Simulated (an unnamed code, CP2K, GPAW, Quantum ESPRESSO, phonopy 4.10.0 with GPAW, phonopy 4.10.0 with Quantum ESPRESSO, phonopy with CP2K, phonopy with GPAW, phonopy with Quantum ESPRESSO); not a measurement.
# NaBeBr3 (Pm-3m): zone-centre modes from displaced atoms

Aim: the zone-centre modes of NaBeBr3 (Pm-3m) from the forces on displaced atoms, in more than one program.

Method: DFT PBEsol, plane waves, GBRV ultrasoft pseudopotentials (first level), in Quantum ESPRESSO 7.5.

Report form: the programs' logs are mostly left out.

The structure was built from a prototype and need not be the compound's stable phase.

### Step 1. Starting point

The structure is cubic, space group Pm-3m (No. 221). Conventional cell: a = 4.675 Å, b = 4.675 Å, c = 4.675 Å, α = 90.00°, β = 90.00°, γ = 90.00°. Na has 12 Br at 3.31 Å nearest. Be has 6 Br at 2.34 Å nearest. Nearest to Br lie 2 Be at 2.34 Å and 4 Na at 3.31 Å. Farther neighbours and most contacts between anions are not listed.

### Step 2. A first look

A cheap run with smearing and empty bands tells whether the crystal has a gap, which sets the smearing width and the k meshes later on.

This step: DFT PBEsol, scalar-relativistic, plane waves, PAW; PAW set soft_1 (unnamed code).

Contents of input.yaml:

```yaml
crystal:
  lattice:
    - [4.6754, 0.0, 0.0]
    - [0.0, 4.6754, 0.0]
    - [0.0, 0.0, 4.6754]
  atoms:
    - { symbol: Na, position: [0.0, 0.0, 0.0] }
    - { symbol: Be, position: [0.5, 0.5, 0.5] }
    - { symbol: Br, position: [0.5, 0.5, 0.0] }
    - { symbol: Br, position: [0.5, 0.0, 0.5] }
    - { symbol: Br, position: [0.0, 0.5, 0.5] }
kpoints:
  mp_grid: { grid: [4, 4, 4] }
hamiltonian:
  xc: pbesol
  pseudopotentials: { kind: paw, paw: { folder: soft_1 }, xc_functional: pbe }
scf:
  occupations: { method: gaussian, width: 0.1 }
output:
  forces: true
  stress: true
  eigenvalues: true
```

The run is started by

```sh
dft run input.yaml --threads 4 --pin off --max-ram 9216MiB --backend cpu --events-out ev --progress --plain --runs-dir out
```

Wall time 0.68 s (4 threads of Arm Neoverse V1, shared host); peak memory 0.35 GiB.

Numbers from this step:

- pressure: 6.543 GPa
- gap on the k-mesh: 0.9244 eV
- volume per atom: 20.44 Å³

A gap of 0.92 eV opens on this mesh, so the crystal is taken as an insulator; the start stands at 6.5 GPa.

### Step 3. The level's own cell, Quantum ESPRESSO PBEsol

A level has its own equilibrium cell, which is sought here; levels that aren't relaxed below take the first one's cell. Plane waves with GBRV ultrasoft potentials: the basis doesn't move with the atoms and converges with the cutoff.

This step: DFT PBEsol, plane waves, GBRV ultrasoft pseudopotentials (Quantum ESPRESSO 7.5).

Contents of relax.py:

```python
import os
import numpy as np
from ase.io import read, write
from ase.calculators.espresso import Espresso, EspressoProfile
from ase.constraints import FixSymmetry
from ase.optimize import BFGS
from ase.filters import FrechetCellFilter

def calculator(label):
    return Espresso(profile=EspressoProfile(command='mpirun -n 4 pw.x -nk 4', pseudo_dir=os.path.abspath('pseudo')), directory=label,
                    pseudopotentials={'Na': 'Na.upf', 'Be': 'Be.upf', 'Br': 'Br.upf'}, kpts=(6, 6, 6),
                    input_data=dict(ecutwfc=61.0, ecutrho=366.0, occupations='smearing', smearing='gaussian', degauss=0.002, conv_thr=1e-10,
                                    mixing_beta=0.7, electron_maxstep=200, tprnfor=True, tstress=True, disk_io='none'))

atoms = read('POSCAR')
atoms.set_constraint(FixSymmetry(atoms, symprec=1e-3))
atoms.calc = calculator('relax')
opt = BFGS(FrechetCellFilter(atoms), trajectory='relax.traj')
if not opt.run(fmax=0.002, steps=80):
    raise RuntimeError('relaxation not converged')
print('cell', atoms.cell.cellpar().round(4), 'volume per atom', round(atoms.get_volume() / len(atoms), 4))
```

Contents of POSCAR:

```
Na Be Br
 1.0000000000000000
     4.6753999999999998    0.0000000000000000    0.0000000000000000
     0.0000000000000000    4.6753999999999998    0.0000000000000000
     0.0000000000000000    0.0000000000000000    4.6753999999999998
 Na  Be  Br 
   1   1   3
Direct
  0.0000000000000000  0.0000000000000000  0.0000000000000000
  0.5000000000000000  0.5000000000000000  0.5000000000000000
  0.5000000000000000  0.5000000000000000  0.0000000000000000
  0.5000000000000000  0.0000000000000000  0.5000000000000000
  0.0000000000000000  0.5000000000000000  0.5000000000000000
```

The run is started by

```sh
python relax.py
```

The steps of the relaxation:

```
step  energy less that of the first step (eV)  volume (Å³)
   1                                   0.0000       102.20
   2                                  -0.0296       102.94
   3                                  -0.2579       114.50
   4                                  -0.2617       116.13
   5                                  -0.2618       116.38
```

```
conventional cell, symmetrised  before  after   change
                         a (Å)   4.675  4.882   +4.4 %
                         b (Å)   4.675  4.882   +4.4 %
                         c (Å)   4.675  4.882   +4.4 %
              volume (Å³/atom)   20.44  23.28  +13.9 %
```

The relaxed structure:

```
CELL_PARAMETERS angstrom
4.88230 0.00000 0.00000
0.00000 4.88230 0.00000
0.00000 0.00000 4.88230
ATOMIC_POSITIONS crystal
Na 0.00000 0.00000 0.00000
Be 0.50000 0.50000 0.50000
Br 0.50000 0.50000 0.00000
Br 0.50000 0.00000 0.50000
Br 0.00000 0.50000 0.50000
```

Numbers from this step:

- volume per atom: 23.28 Å³

The cutoff is raised for this step, since the stress converges more slowly than the forces and a low one would shrink the cell.

### Step 4. Forces on displaced atoms, Quantum ESPRESSO PBEsol (own cell)

At the zone centre all cells move alike, so single atoms of the unit cell are moved, by 0.01 Å along the few directions that symmetry leaves unlike.

Contents of forces.py:

```python
import os
import numpy as np
from ase.io import read, write
from ase.calculators.espresso import Espresso, EspressoProfile
from glob import glob

def calculator(label):
    return Espresso(profile=EspressoProfile(command='mpirun -n 4 pw.x -nk 4', pseudo_dir=os.path.abspath('pseudo')), directory=label,
                    pseudopotentials={'Na': 'Na.upf', 'Be': 'Be.upf', 'Br': 'Br.upf'}, kpts=(6, 6, 6),
                    input_data=dict(ecutwfc=45.0, ecutrho=270.0, occupations='smearing', smearing='gaussian', degauss=0.002, conv_thr=1e-10,
                                    mixing_beta=0.7, electron_maxstep=200, tprnfor=True, tstress=False, disk_io='none'))

forces = []
for name in sorted(glob('POSCAR-*')):
    atoms = read(name, format='vasp')
    atoms.calc = calculator(name.replace('POSCAR', 'disp'))
    forces.append(atoms.get_forces())
    print(name, 'energy', round(atoms.get_potential_energy(), 6), 'eV  largest force', round(float(abs(forces[-1]).max()), 5), 'eV/A', flush=True)
np.save('forces.npy', np.array(forces))
```

Contents of POSCAR:

```
Na Be Br
 1.0000000000000000
     4.8823002999999998    0.0000000000000000    0.0000000000000000
     0.0000000000000000    4.8823002999999998    0.0000000000000000
     0.0000000000000000    0.0000000000000000    4.8823002999999998
 Na  Be  Br 
   1   1   3
Direct
  0.0000000000000000  0.0000000000000000  0.0000000000000000
  0.4999999999999999  0.4999999999999999  0.4999999999999999
  0.4999999999999999  0.4999999999999999  0.0000000000000000
  0.4999999999999999  0.0000000000000000  0.4999999999999999
  0.0000000000000000  0.4999999999999999  0.4999999999999999
```

Contents of displace.py:

```python
import phonopy
from phonopy.interface.calculator import read_crystal_structure, write_supercells_with_displacements

cell, info = read_crystal_structure('POSCAR', interface_mode='vasp')
ph = phonopy.Phonopy(cell, supercell_matrix=[1, 1, 1], primitive_matrix='P')
ph.generate_displacements(distance=0.01)
write_supercells_with_displacements('vasp', ph.supercell, ph.supercells_with_displacements)
ph.save('phonopy_disp.yaml')
print(len(ph.supercells_with_displacements), 'displaced supercells of', len(ph.supercell), 'atoms')
```

The run is started by

```sh
python displace.py
python forces.py
```

The largest force components lie between 0.0015 and 0.023 eV/Å; forces this small want a tight SCF. The forces are taken at 45 Ry, well under the cutoff of the relaxation, so they carry a larger basis error.

### Step 5. From forces to phonons, Quantum ESPRESSO PBEsol (own cell)

Forces over shifts give the constants, symmetry fills in the rest, and the drift of the forces is removed so that the acoustic modes vanish at Γ.

Contents of phonons.py:

```python
import numpy as np
import phonopy

ph = phonopy.load('phonopy_disp.yaml', produce_fc=False, is_nac=False)
f = np.load('forces.npy')
ph.forces = f - f.mean(axis=1, keepdims=True)
ph.produce_force_constants()
ph.symmetrize_force_constants()
ph.run_qpoints([[0, 0, 0]])
print('THz', np.round(ph.qpoints.frequencies[0], 3))
ph.set_irreps([0, 0, 0], degeneracy_tolerance=0.05)
ph.show_irreps()
```

The run is started by

```sh
python phonons.py
```

Worked out from the results:

```
highest optical zone-centre mode (no LO-TO term) : 128.5 cm⁻¹
lowest optical zone-centre mode                  : -270.8 cm⁻¹
```

No LO-TO term; unit eigenvectors of the mass-weighted matrix. Modes at Γ, with each element's share of the kinetic energy (negative means imaginary):

```
mode  frequency (cm⁻¹)  symmetry  Na %  Be %  Br %
   1            -270.8       T1u     0    95     5
   2            -270.8       T1u     0    95     5
   3            -270.8       T1u     0    95     5
   4             -43.6       T1u    91     1     8
   5             -43.6       T1u    91     1     8
   6             -43.6       T1u    91     1     8
   7               0.0       T1u     8     3    88
   8               0.0       T1u     8     3    88
   9               0.0       T1u     8     3    88
  10              39.8       T2u     0     0   100
  11              39.8       T2u     0     0   100
  12              39.8       T2u     0     0   100
  13             128.5       T1u     0     1    99
  14             128.5       T1u     0     1    99
  15             128.5       T1u     0     1    99
```

Displacements in mode 1 (-270.8 cm⁻¹), the largest set to 1:
```
Na1  0.00  0.02  0.01
Be2  0.00  1.00  0.73
Br3  0.00 -0.03 -0.05
Br4  0.00 -0.07 -0.02
Br5  0.00 -0.03 -0.02
```

Displacements in mode 11 (39.8 cm⁻¹), the largest set to 1:
```
Na1  0.00  0.00  0.00
Be2  0.00  0.00  0.00
Br3  0.13 -0.86  0.00
Br4 -0.13  0.00  1.00
Br5  0.00  0.86 -1.00
```

The lowest optical mode at Γ is imaginary, 271i cm⁻¹.

### Step 6. Forces on displaced atoms, GPAW LDA szp(dzp)

Atomic orbitals (szp(dzp)) on a grid make a smaller and less complete basis than plane waves.

This step: DFT LDA, scalar-relativistic, numerical atomic orbitals (szp(dzp)), GPAW PAW setups (GPAW 26.7.0).

Contents of forces.py:

```python
import os
import numpy as np
from ase.io import read, write
from gpaw import GPAW, FermiDirac
from glob import glob
from ase.parallel import parprint, world

def calculator(label):
    return GPAW(mode='lcao', basis='szp(dzp)', h=0.14, xc='LDA', kpts={'size': (6, 6, 6), 'gamma': True},
                occupations=FermiDirac(0.01), convergence={'density': 1e-7}, maxiter=200, txt=label + '.txt')

forces = []
for name in sorted(glob('POSCAR-*')):
    atoms = read(name, format='vasp')
    atoms.calc = calculator(name.replace('POSCAR', 'disp'))
    forces.append(atoms.get_forces())
    parprint(name, 'energy', round(atoms.get_potential_energy(), 6), 'eV  largest force', round(float(abs(forces[-1]).max()), 5), 'eV/A', flush=True)
if world.rank == 0:
    np.save('forces.npy', np.array(forces))
```

POSCAR is that of step 4.

displace.py is that of step 4.

The run is started by

```sh
python displace.py
mpirun -n 4 gpaw python forces.py
```

Numbers from this step:

```yaml
net_force_left_over_by_displaced_cell: 2.40e-4, 3.00e-5, 0.00473 eV/Å
```

The largest force components lie between 0.003 and 0.022 eV/Å; forces this small want a tight SCF. The forces don't sum to zero: up to 0.0047 eV/Å is left over, a ripple of the grid that the frequencies inherit.

### Step 7. Force constants by phonopy, GPAW LDA szp(dzp)

phonons.py is that of step 5.

The run is started by

```sh
python phonons.py
```

Numbers from this step:

```
highest optical zone-centre mode (no LO-TO term) : 125.9 cm⁻¹
lowest optical zone-centre mode                  : -266.3 cm⁻¹
```

No LO-TO term; unit eigenvectors of the mass-weighted matrix. Modes at Γ, with each element's share of the kinetic energy (negative means imaginary):

```
mode  frequency (cm⁻¹)  symmetry  Na %  Be %  Br %
   1            -266.3       T1u     0    95     4
   2            -266.3       T1u     0    95     4
   3            -266.3       T1u     0    95     4
   4             -68.5       T1u    90     1     8
   5             -68.5       T1u    90     1     8
   6             -68.5       T1u    90     1     8
   7             -43.2       T2u     0     0   100
   8             -43.2       T2u     0     0   100
   9             -43.2       T2u     0     0   100
  10               0.0       T1u     8     3    88
  11               0.0       T1u     8     3    88
  12               0.0       T1u     8     3    88
  13             125.9       T1u     1     0    99
  14             125.9       T1u     1     0    99
  15             125.9       T1u     1     0    99
```

The highest optical mode goes from 128.5 cm⁻¹ in the first level to 125.9 cm⁻¹ in the same cell, which was relaxed with PBEsol and not with LDA.

### Step 8. The two compared: Quantum ESPRESSO PBEsol GBRV ultrasoft 45 (own cell) and GPAW LDA szp(dzp)

Both runs label their modes, so like is set beside like.

Worked out from the results:

| Item | Value |
| --- | --- |
| root-mean-square difference | 43.37 cm⁻¹ |
| largest difference | 82.94 cm⁻¹ |

Optical modes, paired by symmetry label. Frequencies side by side, by row:

```
q (reciprocal lattice)  mode  Quantum ESPRESSO PBEsol GBRV ultrasoft 45 (own cell) (cm⁻¹)  GPAW LDA szp(dzp) (cm⁻¹)
                 0 0 0     1                                                       -270.8                    -266.3
                 0 0 0     2                                                       -270.8                    -266.3
                 0 0 0     3                                                       -270.8                    -266.3
                 0 0 0     4                                                       -43.61                    -68.49
                 0 0 0     5                                                       -43.61                    -68.49
                 0 0 0     6                                                       -43.61                    -68.49
                 0 0 0    10                                                        39.75                    -43.19
                 0 0 0    11                                                        39.75                    -43.19
                 0 0 0    12                                                        39.75                    -43.19
                 0 0 0    13                                                        128.5                     125.9
                 0 0 0    14                                                        128.5                     125.9
                 0 0 0    15                                                        128.5                     125.9
```

The largest difference on the solved modes is 82.9 cm⁻¹, 31 % of the first level's largest frequency in size, on a mode that goes from 40 to 43i cm⁻¹.

### Step 9. Forces on displaced atoms, CP2K GFN1-xTB

Extended tight binding keeps a minimal basis and fitted matrix elements, to save cost against DFT; its parameters were fitted to molecules.

This step: GFN1-xTB tight binding, periodic (CP2K 2026.2).

Contents of forces.py:

```python
import os
import numpy as np
from ase.io import read, write
from ase.calculators.cp2k import CP2K
from glob import glob

INP = '''&FORCE_EVAL
 &DFT
  &QS
   METHOD xTB
   EPS_DEFAULT 1E-12
   &XTB
    GFN_TYPE 1
    DO_EWALD T
    CHECK_ATOMIC_CHARGES F
   &END
  &END
  &POISSON
   &EWALD
    EWALD_TYPE SPME
    ALPHA 1.0
    GMAX 75
   &END
  &END
  &KPOINTS
   SCHEME MONKHORST-PACK 6 6 6
   GAMMA_CENTERED T
  &END
  &SCF
   EPS_SCF 1E-6
   SCF_GUESS ATOMIC
   ADDED_MOS 10
   &DIAGONALIZATION
   &END
   &MIXING
    METHOD BROYDEN_MIXING
    ALPHA 0.2
    NBUFFER 10
   &END
   &SMEAR
    METHOD FERMI_DIRAC
    ELECTRONIC_TEMPERATURE 300
   &END
  &END
 &END
&END'''

def calculator(label):
    return CP2K(command='mpirun -n 4 cp2k.psmp -s', label=label, xc=None, basis_set=None, basis_set_file=None, potential_file=None,
                pseudo_potential=None, cutoff=None, max_scf=200, poisson_solver=None, stress_tensor=False, print_level='MEDIUM', inp=INP)

forces = []
for name in sorted(glob('POSCAR-*')):
    atoms = read(name, format='vasp')
    atoms.calc = calculator(name.replace('POSCAR', 'disp'))
    forces.append(atoms.get_forces())
    print(name, 'energy', round(atoms.get_potential_energy(), 6), 'eV  largest force', round(float(abs(forces[-1]).max()), 5), 'eV/A', flush=True)
    atoms.calc.close()
np.save('forces.npy', np.array(forces))
```

POSCAR is that of step 6.

displace.py, as its differences from that of step 6:

```diff
@@ -5,3 +5,3 @@
 ph = phonopy.Phonopy(cell, supercell_matrix=[1, 1, 1], primitive_matrix='P')
-ph.generate_displacements(distance=0.01)
+ph.generate_displacements(distance=0.03)
 write_supercells_with_displacements('vasp', ph.supercell, ph.supercells_with_displacements)
```

The run is started by

```sh
python displace.py
python forces.py
```

Worked out from the results:

| Quantity | Value |
| --- | --- |
| net force left over, by displaced cell | 0, 0, 0 eV/Å |

The largest force components lie between 0.018 and 0.12 eV/Å.

(Part 1 of 2 ends here.)

[Host names and launcher messages were left out of these logs when they were recorded.]

[Logs are printed without paths, hosts, clocks, repeated set-up lines and the standing remarks that a program may print on its own settings, such as how far it seeks lower states.]

[Hosts, paths, dates, database ids (printed as entryN), source tags and the programs' standing remarks are cut or masked in the printed files.]
